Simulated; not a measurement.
# Simulated STM of MoGe2N4, 3 layers, AA', part 2 of 2

Wanted: filled- and empty-state images of MoGe2N4, 3 layers, AA'.

Plane-wave DFT, PBE-D3(BJ), built-in PAW (the session's first sound run).

So far. Step 2 (Relaxing the slab): The lattice constant a goes from 3.020 to 2.998 Å.

## 3. Images and spectra (continued)

Band density in the ca plane at fractional y = 0.667, with atoms of Ge and N and Mo within 0.2 Å of it.

Ten steps, logarithmic in the rise over the least value, from '0' (0.00 Å⁻³) to '9' (0.21 Å⁻³), each cell a mean:
```
00000000001222221123456997543211222321001101
00000000001222221123456997543211222321001101
00000000001121112234556886554322211221112212
00000000000111123456775665676543211110135545
00000000000111233578886336889764331111258877
00000000000111233578996336889764331111258887
00000000000111123456775555677653211110146655
00000000001121112234555886554332211211123222
```
Columns run along c (16.0 Å, from fractional 0.08 to 0.44 of the cell), rows up along a (3.0 Å). Atoms in or near the plane, at fractional coordinates: Ge at (0.20, 0.33), N at (0.25, 0.33), N at (0.30, 0.33), Ge at (0.34, 0.33), N at (0.42, 0.33).

Over the biases and setpoints the corrugation runs from 0.025 to 0.43 Å.

## 4. The same run with other settings

A run with a changed input: it repeats the earlier run that gave the images with kpoints.mp_grid.grid from [24, 24, 1] to [6, 6, 1]; its output block differs too.

The input, input.yaml:

```yaml
crystal:
  lattice:
    - [2.9978475802, 0.0, 0.0]
    - [-1.4989237901, 2.5962121611, 0.0]
    - [0.0, 0.0, 44.8227695759]
  atoms:
    - { symbol: "N", position: [0.0, 0.0, 0.1896357606] }
    - { symbol: Ge, position: [0.3333333333, 0.6666666667, 0.2038549029] }
    - { symbol: "N", position: [0.3333333333, 0.6666666667, 0.2456932814] }
    - { symbol: Mo, position: [0.0, 0.0, 0.2727725938] }
    - { symbol: "N", position: [0.3333333333, 0.6666666667, 0.2998451253] }
    - { symbol: Ge, position: [0.3333333333, 0.6666666667, 0.3416514259] }
    - { symbol: "N", position: [0.0, 0.0, 0.3556687137] }
    - { symbol: "N", position: [0.3333333333, 0.6666666667, 0.4171099557] }
    - { symbol: Ge, position: [0.0, 0.0, 0.4311267456] }
    - { symbol: "N", position: [0.0, 0.0, 0.4729299564] }
    - { symbol: Mo, position: [0.3333333333, 0.6666666667, 0.5] }
    - { symbol: "N", position: [0.0, 0.0, 0.5270700436] }
    - { symbol: Ge, position: [0.0, 0.0, 0.5688732544] }
    - { symbol: "N", position: [0.3333333333, 0.6666666667, 0.5828900443] }
    - { symbol: "N", position: [0.0, 0.0, 0.6443312863] }
    - { symbol: Ge, position: [0.3333333333, 0.6666666667, 0.6583485741] }
    - { symbol: "N", position: [0.3333333333, 0.6666666667, 0.7001548747] }
    - { symbol: Mo, position: [0.0, 0.0, 0.7272274062] }
    - { symbol: "N", position: [0.3333333333, 0.6666666667, 0.7543067186] }
    - { symbol: Ge, position: [0.3333333333, 0.6666666667, 0.7961450971] }
    - { symbol: "N", position: [0.0, 0.0, 0.8103642394] }
kpoints:
  mp_grid: { grid: [6, 6, 1] }
hamiltonian:
  xc: pbe
  dispersion: d3bj
scf:
  occupations: { method: fermi_dirac, width: 0.05 }
  convergence: { dr2_threshold: 1.0e-09 }
  n_extra_bands: 31
efield:
  axis: 3
  dipole_correction: true
  ramp_position: 0.97
  ramp_width: 0.06
output:
  band_densities: [{ e_range: [-1.5, 0] }, { e_range: [0, 1.5] }]
  write_potential: true
  write_density: true
  volumetric_format: npy
```

On the command line:

```sh
dft run input.yaml --threads 4 --pin off --max-ram 6144MiB --backend cpu --events-out ev --progress --plain --runs-dir out
```

Elapsed: 13 s, on 4 threads of Arm Neoverse V2, shared host; peak memory 1.2 GiB.

```csv
quantity,this run,earlier run,difference
decay constant at -1.5 V (Å⁻¹),1.213,1.213,3.9e-5
"corrugation at -1.5 V, setpoint from 3.5 Å (Å)",0.03718,0.04210,-0.0049
decay constant at +1.5 V (Å⁻¹),1.012,0.9935,0.018
"corrugation at +1.5 V, setpoint from 3.5 Å (Å)",0.02459,0.02462,-2.3e-5
```

What moves beyond 0.01 in its unit (for the dipole 0.5 % and 5e-5 e·Å, for corrugations under 0.1 Å a tenth of their size): decay constant at +1.5 V (+0.0185 Å⁻¹) and corrugation at -1.5 V, setpoint from 3.5 Å (-0.00492 Å).

The change shows in the results, which are not taken further.

## 5. Varying the input: scf.n_extra_bands = 16

Another changed input: it repeats the earlier run that gave the images with scf.n_extra_bands from 31 to 16; its output block differs too.

input.yaml, as its differences from that of step 4:

```diff
@@ -28,3 +28,3 @@
 kpoints:
-  mp_grid: { grid: [6, 6, 1] }
+  mp_grid: { grid: [24, 24, 1] }
 hamiltonian:
@@ -35,3 +35,3 @@
   convergence: { dr2_threshold: 1.0e-09 }
-  n_extra_bands: 31
+  n_extra_bands: 16
 efield:
```

Elapsed: 1.9 min, on 4 threads; peak memory 2.7 GiB; 7.4 min of CPU time.

This step gave:

| Item | Value |
| --- | --- |
| dipole along the normal | -8.19e-8 e·Å |
| decay constant at +1.5 V | 0.9934 Å⁻¹ |

Tip height over the top atom over a1 and a2. Constant current at the density 1.651e-06 e/Å^3, sample bias -1.5 V.

Values in Å, 12 rows by 16 columns, each cell a mean:
```
3.524 3.522 3.517 3.511 3.504 3.498 3.493 3.491 3.492 3.494 3.500 3.506 3.513 3.518 3.523 3.524
3.519 3.516 3.510 3.504 3.498 3.493 3.490 3.490 3.492 3.496 3.502 3.508 3.514 3.518 3.520 3.521
3.511 3.507 3.502 3.497 3.492 3.489 3.488 3.489 3.493 3.496 3.502 3.506 3.511 3.513 3.514 3.513
3.502 3.499 3.494 3.491 3.488 3.487 3.487 3.489 3.492 3.496 3.500 3.503 3.505 3.506 3.506 3.505
3.494 3.492 3.490 3.488 3.488 3.487 3.488 3.489 3.491 3.494 3.496 3.497 3.498 3.498 3.497 3.496
3.491 3.491 3.491 3.490 3.490 3.490 3.491 3.490 3.490 3.490 3.491 3.490 3.490 3.490 3.491 3.491
3.492 3.494 3.495 3.496 3.495 3.495 3.494 3.491 3.490 3.488 3.487 3.486 3.486 3.487 3.488 3.490
3.499 3.501 3.503 3.503 3.502 3.500 3.496 3.493 3.489 3.486 3.484 3.484 3.485 3.488 3.492 3.495
3.508 3.510 3.511 3.510 3.507 3.503 3.498 3.493 3.488 3.486 3.485 3.485 3.489 3.493 3.499 3.503
3.517 3.518 3.517 3.515 3.510 3.505 3.499 3.493 3.489 3.487 3.487 3.490 3.495 3.501 3.507 3.512
3.523 3.523 3.521 3.517 3.511 3.505 3.498 3.493 3.490 3.489 3.492 3.496 3.503 3.509 3.516 3.520
3.525 3.524 3.520 3.516 3.508 3.502 3.496 3.492 3.490 3.491 3.496 3.502 3.509 3.515 3.521 3.524
```
Columns: a1 from 0 to 0.958; rows upwards: a2 from 0 to 0.958.

Tip height over the top atom over a1 and a2. Constant current at the density 1.106e-05 e/Å^3, sample bias +1.5 V.

Ten even steps from '0' (3.489 Å) to '9' (3.514 Å):
```
999876654322223456678999
998876544322234456788999
888766443322334466788899
877665433222334566778888
766654432222344566677777
665444322222344456666666
554433222222334455566665
444332222222334444445444
333322222222333334444443
322222222222223333333333
222222222222222222222222
222333333322222111111122
223334433322211100001112
334444444332210000000122
344455444332110000001123
455666554332100000001233
566666654432100000012344
667776654432100000123445
778877664432100001234466
888887665432110112345667
899887664432111123446678
999987664432212234466789
999987654332222334567899
999887654332223345678899
```
Columns: a1 from 0 to 0.958; rows upwards: a2 from 0 to 0.958.

```csv
quantity,this run,earlier run,difference
decay constant at -1.5 V (Å⁻¹),1.213,1.213,1.2e-5
"corrugation at -1.5 V, setpoint from 3.5 Å (Å)",0.04210,0.04210,8.4e-7
decay constant at +1.5 V (Å⁻¹),0.9934,0.9935,-7.8e-5
"corrugation at +1.5 V, setpoint from 3.5 Å (Å)",0.02468,0.02462,6.4e-5
```

Nothing in the table moves by 0.01 in its unit.

## 6. Outcome

- filled states, sample bias -1 V, setpoint the mean density at 3.5 Å: corrugation 0.034 Å, highest over N
- filled states, sample bias -1.5 V, setpoint the mean density at 3.5 Å: corrugation 0.042 Å, highest over N
- filled states, sample bias -2.5 V, setpoint the mean density at 3.5 Å: corrugation 0.084 Å, highest over N
- empty states, sample bias +1 V, setpoint the mean density at 3.5 Å: corrugation 0.43 Å, highest over Ge
- empty states, sample bias +1.5 V, setpoint the mean density at 3.5 Å: corrugation 0.025 Å, highest over N
- empty states, sample bias +2.5 V, setpoint the mean density at 3.5 Å: corrugation 0.057 Å, highest over N

The bright spots lie over N in the filled states and over Ge or, by bias and height, over N in the empty states, with corrugations from 0.025 to 0.43 Å. Between 3 and 5 Å the density falls as exp(−2κz) with κ from 0.99 to 1.64 Å⁻¹, so the current drops by a factor of 7.3 to 26 per ångström. Biases count from the Fermi level of the run, which lies in the gap, so windows that don't reach a band edge give no image. The Tersoff-Hamann model takes an s-wave tip and leaves out forces between tip and sample. Spin-orbit coupling is left out, which matters for the bands of elements this heavy. The outer anions sit over the metal atoms, one of several polytypes of such layers and not the lowest for every compound.

[Logs are printed without paths, hosts, clocks, repeated set-up lines and the standing remarks that a program may print on its own settings, such as how far it seeks lower states.]

[Hosts, paths, dates, database ids (printed as entryN), source tags and the programs' standing remarks are cut or masked in the printed files.]
